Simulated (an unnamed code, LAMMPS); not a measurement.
# How settings change the result for liquid mixture of toluene and H2O at 300 K (108 atoms), part 3 of 3

Aim: see how far forces, energy, pressure and gap of liquid mixture of toluene and H2O at 300 K (108 atoms) move when the settings change, and what each change costs. A setting counts as converged where the r.m.s. difference of forces stays under 1 % of the r.m.s. force.

unnamed code; Kohn-Sham DFT, PBE+D4, PAW (set soft_2), plane waves.

The cell: 42 C, 60 H and 6 O. The network of contacts between molecules at the start is that of the classical potential that made the cell. The density was typed from a rule of thumb and may lie off the real one at this temperature. Only the Γ point is sampled, in a cell whose shortest periodic width is 11 Å.

So far. Step 6 (Support functions low): Forces differ from the reference by 6.8 meV/Å r.m.s., 0.71 % of their size, within a tolerance of 1 %; the energy by -3.8 meV/atom and the pressure by -0.030 GPa. It took 67 s and 11 cycles; the reference's time can't be set against it, since the two runs asked for unlike analyses. Step 7 (Dispersion off): Forces differ from the reference by 5.3 meV/Å r.m.s., 0.55 % of their size; the pressure by +0.65 GPa.

**9. The reference in detail**

With the settings judged, the reference run is read for its physics.

Neighbours are counted within 1.34 Å (H-C), 1.21 Å (H-O), 1.85 Å (C-C).

Length of the force by element and coordination:

| element | coordination | atoms | mean length of the force (eV/Å) | spread | least | most |
| --- | --- | --- | --- | --- | --- | --- |
| C | all | 42 | 2.03 | 1.01 | 0.0909 | 4.71 |
| C | 3 | 36 | 1.94 | 0.963 | 0.0909 | 4.71 |
| C | 4 | 6 | 2.54 | 1.10 | 0.891 | 4.52 |
| H | all | 60 | 1.03 | 0.555 | 0.297 | 2.56 |
| O | all | 6 | 0.627 | 0.206 | 0.205 | 0.873 |

Löwdin charges by element and coordination (they lack the spilled electrons, 0.032 e an atom on average):

| element | coordination | atoms | mean charge (e) | spread | least | most |
| --- | --- | --- | --- | --- | --- | --- |
| C | all | 42 | -0.154 | 0.145 | -0.479 | 0.0773 |
| C | 3 | 36 | -0.102 | 0.0752 | -0.167 | 0.0773 |
| C | 4 | 6 | -0.464 | 0.0099 | -0.479 | -0.452 |
| H | all | 60 | 0.235 | 0.0829 | 0.167 | 0.413 |
| O | all | 6 | -0.702 | 0.0199 | -0.730 | -0.671 |

States in the cell by windows of 1 eV, zero at the Fermi level; the larger projections on atomic orbitals stand beside the total:

| from (eV) | to (eV) | total | C p | H s | O p | C s |
| --- | --- | --- | --- | --- | --- | --- |
| -18 | -17 | 11.4 | 1.8 | 1.0 | 0.0 | 8.4 |
| -17 | -16 | 0.0 | 0.0 | 0.0 | 0.0 | 0.0 |
| -16 | -15 | 13.7 | 3.1 | 1.8 | 0.0 | 8.5 |
| -15 | -14 | 10.3 | 2.6 | 1.2 | 0.0 | 6.3 |
| -14 | -13 | 11.6 | 3.1 | 2.6 | 0.0 | 5.7 |
| -13 | -12 | 0.4 | 0.1 | 0.1 | 0.0 | 0.2 |
| -12 | -11 | 11.6 | 6.1 | 1.7 | 0.0 | 3.5 |
| -11 | -10 | 12.4 | 6.6 | 2.0 | 0.0 | 3.5 |
| -10 | -9 | 10.1 | 1.8 | 2.9 | 5.1 | 0.2 |
| -9 | -8 | 13.9 | 6.1 | 3.8 | 3.0 | 0.7 |
| -8 | -7 | 27.5 | 19.0 | 5.9 | 0.1 | 2.1 |
| -7 | -6 | 28.0 | 18.9 | 6.4 | 1.6 | 0.5 |
| -6 | -5 | 32.8 | 20.4 | 6.4 | 4.8 | 0.3 |
| -5 | -4 | 29.6 | 19.3 | 5.9 | 3.8 | 0.1 |
| -4 | -3 | 12.4 | 2.5 | 0.6 | 9.2 | 0.0 |
| -3 | -2 | 25.4 | 22.1 | 0.6 | 2.5 | 0.1 |
| -2 | -1 | 0.2 | 0.2 | 0.0 | 0.0 | 0.0 |
| -1 | 1 | 0.0 | 0.0 | 0.0 | 0.0 | 0.0 |
| 1 | 2 | 0.3 | 0.2 | 0.0 | 0.0 | 0.0 |
| 2 | 3 | 25.7 | 20.9 | 2.2 | 0.1 | 0.4 |
| 3 | 4 | 11.7 | 1.3 | 4.8 | 0.3 | 1.1 |
| 4 | 5 | 19.8 | 2.5 | 6.8 | 0.3 | 1.8 |

The curve was stored every 0.100 eV, coarse against its broadening of 0.08 eV, so these counts are rough.

Between -22 and -18 eV lie 13 more states.

The levels nearest the highest filled one (over half full), pooled over k-points and spins:

| level less the highest filled one (eV) | occupation |
| --- | --- |
| -0.445 | 2 |
| -0.415 | 2 |
| -0.166 | 2 |
| -0.118 | 2 |
| -0.0932 | 2 |
| 0 | 2 |
| 4.13 | 0 |
| 4.25 | 0 |
| 4.29 | 0 |
| 4.33 | 0 |
| 4.40 | 0 |
| 4.41 | 0 |

Valence density in the ac plane at fractional y = 0.301, with atoms of H and C and O within 0.2 Å of it. It is the smooth field of the valence electrons, not physical close to the nuclei.

Ten steps, logarithmic in the rise over the least value, from '_' (0.0 e/Å³) to '@' (5.9 e/Å³), each cell a mean:
```
__________..--**%%@@%%**==::__________..____________________
__________..==**%%@@%%##++::______....::..__________________
__________..==**##**++++==::______..::::....________________
__________..::==----::::....______........__________________
______________....________....::........____________________
________________________..::----------..____________________
........____________....::--==++****++--..__________________
::----::..______....::--==++++********==..______....::::..::
==++**++--..__....::--==++**++======--::______..::======----
==++****--..__....::--++****++--::....________::==****++====
--====--::..__......--++####++--..____________..==****++==--
::::::....________..::--++**==::______________..::--==--::::
________________........::::::..__________________........__
______________........______________________________________
____________....::::..______________________________________
____________....::::..______________________________________
__________..::------..________________..........____________
________..::==++**++::____________....::------::............
..______::==**####++::..________..::==++****++====--------::
--::....::==####**==::__________..==**########************++
++--......--**##**--..__________..==******######**##########
++--..__..::==**==::..__________..::--======++++++**********
--::..____..::------::..____________....::::::----==========
..__________::==**##**--::__________________..........::::..
```
Columns run along a (10.7 Å), rows up along c (10.7 Å). Atoms in or near the plane, at fractional coordinates: H at (0.85, 0.58), H at (0.09, 0.61), H at (0.43, 0.53), H at (0.60, 0.69), C at (0.92, 0.13), C at (0.69, 0.17), O at (0.31, 0.95), H at (0.39, 0.93), H at (0.24, 0.89), H at (0.24, 0.11), H at (0.28, 0.25).

Electrostatic potential energy in the ac plane at fractional y = 0.301, with atoms of H and C and O within 0.2 Å of it. With pseudopotentials it is smooth inside the atoms' cores, unlike the true potential.

Ten even steps from '0' (-36 eV) to '9' (5 eV), each cell a mean:
```
999999960005789999999999999999
999999740000179999999999999999
999998402576689999999999999999
999998767999999999999999999999
999999999999999999999999999999
999999999999999889999999999999
999999999999987564379999999999
999999999999886463279999999999
874489999997557788899999988889
872389999986227899999999724688
888899999997427999999999835789
999999999999537999999999988999
999999999999999999999999999999
999999999999999999999999999999
999999999999999999999999999999
999999999999999999999999999999
999999987899999999999999999999
999999960389999999998899999999
999999633699999999873268899889
999999525899999997420015465337
789999626999999998551133031003
789999515999999999988786564115
999999888999999999999999998778
999999997579999999999999999999
```
Columns run along a (10.7 Å; values clipped at the 3rd and 97th percentile), rows up along c (10.7 Å). Atoms in or near the plane, at fractional coordinates: H at (0.85, 0.58), H at (0.09, 0.61), H at (0.43, 0.53), H at (0.60, 0.69), C at (0.92, 0.13), C at (0.69, 0.17), O at (0.31, 0.95), H at (0.39, 0.93), H at (0.24, 0.89), H at (0.24, 0.11), H at (0.28, 0.25).

Mean Löwdin charges: C -0.15, H +0.23, O -0.70 e (they miss 1.3 % of the electrons, so they add up to more than the cell's charge). The largest share in the top eV of filled states is C p (86 % of the projected weight), and in the lowest eV of empty states C p (88 % of the projected weight).

**10. Structure statistics**

Bonds and neighbours are counted at the geometry of the runs.

Density 0.889 g/cm³, 11.43 Å³ an atom.

g(r), total and by pair (bins of 0.2 Å):

| r (Å) | total | H-H | H-C | H-O | C-C | C-O | O-O |
| --- | --- | --- | --- | --- | --- | --- | --- |
| 0.90 | 0.62 | 0.00 | 0.00 | 10.05 | 0.00 | 0.00 | 0.00 |
| 1.10 | 3.81 | 0.00 | 7.89 | 6.50 | 0.00 | 0.00 | 0.00 |
| 1.30 | 0.98 | 0.00 | 0.00 | 0.00 | 6.55 | 0.00 | 0.00 |
| 1.50 | 0.81 | 0.00 | 0.00 | 0.00 | 5.33 | 0.00 | 0.00 |
| 1.70 | 0.58 | 1.78 | 0.00 | 0.43 | 0.00 | 0.00 | 0.00 |
| 1.90 | 0.19 | 0.40 | 0.00 | 1.17 | 0.00 | 0.00 | 0.00 |
| 2.10 | 1.32 | 0.24 | 2.84 | 0.33 | 0.00 | 0.00 | 0.00 |
| 2.30 | 0.72 | 0.85 | 0.51 | 0.28 | 1.50 | 0.00 | 0.00 |
| 2.50 | 1.08 | 1.75 | 0.21 | 0.21 | 2.86 | 0.00 | 0.00 |
| 2.70 | 0.83 | 1.01 | 0.67 | 0.74 | 1.05 | 0.00 | 7.35 |
| 2.90 | 0.70 | 0.92 | 0.63 | 0.81 | 0.42 | 0.00 | 9.67 |
| 3.10 | 0.68 | 0.99 | 0.62 | 1.42 | 0.06 | 0.00 | 2.71 |
| 3.30 | 1.14 | 1.04 | 1.46 | 2.05 | 0.10 | 1.07 | 0.00 |
| 3.50 | 1.02 | 0.85 | 1.30 | 1.56 | 0.13 | 1.90 | 0.00 |
| 3.70 | 0.91 | 1.12 | 0.86 | 1.09 | 0.64 | 0.71 | 0.00 |
| 3.90 | 1.08 | 0.90 | 1.28 | 1.17 | 0.88 | 0.89 | 0.00 |
| 4.10 | 0.94 | 0.77 | 1.06 | 1.14 | 0.82 | 1.05 | 1.65 |
| 4.30 | 1.02 | 1.13 | 0.97 | 0.82 | 1.02 | 1.05 | 1.43 |
| 4.50 | 1.00 | 1.01 | 1.09 | 0.68 | 0.88 | 0.98 | 0.00 |
| 4.70 | 1.17 | 1.01 | 1.23 | 1.47 | 1.28 | 0.97 | 1.25 |
| 4.90 | 1.02 | 1.20 | 0.92 | 0.57 | 0.91 | 1.78 | 0.00 |
| 5.10 | 0.97 | 0.97 | 0.94 | 0.68 | 1.16 | 1.12 | 0.00 |
| 5.30 | 0.96 | 0.89 | 0.95 | 1.01 | 0.99 | 1.18 | 1.98 |

Bonds by pair of elements; cutoffs follow the first minimum of g(r), held within bounds set by covalent radii, and pairs that aren't listed don't count as bonded:

| pair A-B | cutoff (Å) | bonds | mean length (Å) | spread (Å) | shortest (Å) | B about A | A about B |
| --- | --- | --- | --- | --- | --- | --- | --- |
| H-C | 1.34 | 48 | 1.09 | 0.031 | 1.03 | 0.8 | 1.14 |
| H-O | 1.21 | 12 | 1 | 0 | 1 | 0.2 | 2 |
| C-C | 1.85 | 42 | 1.41 | 0.049 | 1.32 | 2 | 2 |

How many atoms have how many bonded neighbours:

| element | mean | 1 | 2 | 3 | 4 |
| --- | --- | --- | --- | --- | --- |
| C | 3.14 | 0 | 0 | 36 | 6 |
| H | 1 | 60 | 0 | 0 | 0 |
| O | 2 | 0 | 6 | 0 | 0 |

Bond angles (no mean is given where the spread exceeds 20°):

| angle | count | mean (°) | spread (°) |
| --- | --- | --- | --- |
| C-C-H | 78 | 117 | 5.6 |
| C-C-C | 48 | 120 | 2.6 |
| H-C-H | 18 | 110 | 4.4 |
| H-O-H | 6 | 110 | 0 |

Bond length by coordination (bonds to H left out):

| element | coordination | atoms | mean bond length (Å) |
| --- | --- | --- | --- |
| C | 3 | 36 | 1.40 |
| C | 4 | 6 | 1.50 |

Rings of the network by King's shortest-path rule, up to 12 atoms, one path for each pair of neighbours; H, halogens, alkali and alkaline-earth atoms are left out, and the last column divides by all other atoms, bonded or not:

| ring size (atoms) | rings | per network atom |
| --- | --- | --- |
| 6 | 6 | 0.125 |

By these cutoffs 86 % of C atoms have 3, all H atoms have 1 and all O atoms have 2 bonded neighbours. The C-C-H angle averages 117° with a spread of 6°. All rings counted have 6 atoms.

A closer look about O91, one of the 6 O atoms: 10 atoms, nearest first, numbered in the order of the input, with positions taken from that point.

| atom | x | y | z | distance (Å) | bonds | Löwdin charge (e) | Fx | Fy | Fz (eV/Å) |
| --- | --- | --- | --- | --- | --- | --- | --- | --- | --- |
| O91 | 0.00 | 0.00 | 0.00 | 0.00 | 2 | -0.67 | -0.11 | -0.06 | -0.86 |
| H92 | 0.89 | -0.33 | -0.30 | 1.00 | 1 | 0.41 | -1.46 | 0.23 | -0.02 |
| H93 | -0.68 | -0.17 | -0.72 | 1.00 | 1 | 0.41 | 1.36 | 0.04 | 0.67 |
| H98 | -0.71 | -0.25 | 1.65 | 1.82 | 1 | 0.39 | 0.47 | -0.54 | 0.82 |
| O97 | -0.73 | -0.74 | 2.53 | 2.73 | 2 | -0.73 | 0.18 | 0.09 | -0.04 |
| H30 | 1.24 | 2.73 | 0.43 | 3.03 | 1 | 0.20 | -0.13 | -0.57 | 0.25 |
| H99 | -0.26 | -0.20 | 3.22 | 3.24 | 1 | 0.39 | -0.73 | -0.01 | -0.64 |
| H69 | 2.60 | -1.98 | 0.24 | 3.28 | 1 | 0.20 | -0.35 | -0.38 | 0.69 |
| C62 | 2.10 | -1.79 | -1.81 | 3.30 | 3 | 0.05 | 0.21 | -0.18 | 0.40 |
| C63 | 0.99 | -2.61 | -1.79 | 3.32 | 3 | -0.13 | -1.15 | 0.37 | 0.92 |

The column of bonds counts only the pairs H-C within 1.34 Å, H-O within 1.21 Å, C-C within 1.85 Å; other neighbours, such as metal atoms beside each other in a compound, aren't counted, and periodic images can show an atom twice.

**11. Summary of results**

```
free energy per atom                             : -138.0166 eV/atom
pressure                                         : 0.8815 GPa
r.m.s. force component                           : 0.962 eV/Å
gap (highest filled to lowest empty level) : 4.13 eV
wall time of the 5 DFT runs                      : 2.3 min
```

In words: No finished run tests a higher cutoff or a denser k-mesh on its own, so convergence there is open. Of the numerical variants, support functions low (0.71 %) stays within 1 % of the reference. Among the changes of functional, dispersion, potentials or spin set against this reference, functional LDA (no dispersion) moves the forces most, by 226 meV/Å r.m.s. (24 %). At 108 atoms the run with support functions low takes roughly 6.0 times the time of plane waves (whose run also made extra analyses, so the like-for-like ratio is larger), in 11 SCF cycles against 9. Differences between support functions and plane waves include what basis error the plane-wave run still has.

In the run with charge -1 (spin polarised): the moment of 0.52 μB falls short of a whole electron because smearing spreads the odd electron over both spins. In the reference run: between filled and empty levels lie 4.13 eV (at Γ alone); a semilocal functional tends to put such gaps too low. In a disordered cell it changes from sample to sample and from frame to frame. Counting bonds as in the table, 86 % of C atoms have 3, all H atoms have 1 and all O atoms have 2 bonded neighbours.

What to keep in mind: In the spin-polarised runs the search for a state of lower energy was switched off. The force components of 0.96 eV/Å r.m.s. reflect the temperature of the frame as well as the gap between the generating potential and DFT, above all in bond lengths inside molecules. The pressure of a single frame lacks the kinetic term. Charged cells carry a uniform neutralising background, with no correction for images.

Wall times in the study that this comes from, which may hold more runs than are used here (H10C7O, 108 atoms), on shared hosts:

| program | run | level | charge | k-mesh | cutoff | hardware | wall time |
| --- | --- | --- | --- | --- | --- | --- | --- |
| unnamed code | SCF and DOS | PBE+D4 | 0 | 1×1×1 | 420 eV | 4 threads of Arm Neoverse V2 | 11 s |
| unnamed code | SCF and DOS | PBE+D4, spin-polarised | -1 | 1×1×1 | 420 eV | 4 threads of Arm Neoverse V2 | 41 s |
| unnamed code | SCF and DOS | LDA | 0 | 1×1×1 | 420 eV | 4 threads of Arm Neoverse V2 | 8.4 s |
| unnamed code | SCF and DOS | PBE+D4, low-accuracy support functions | 0 | 1×1×1 | 420 eV | 4 threads of Arm Neoverse V2 | 67 s |
| unnamed code | SCF and DOS | PBE | 0 | 1×1×1 | 420 eV | 4 threads of Arm Neoverse V2 | 8.7 s |

[Logs are printed without paths, hosts, clocks, repeated set-up lines and the standing remarks that a program may print on its own settings, such as how far it seeks lower states.]

[Hosts, paths, dates, database ids (printed as entryN), source tags and the programs' standing remarks are cut or masked in the printed files.]
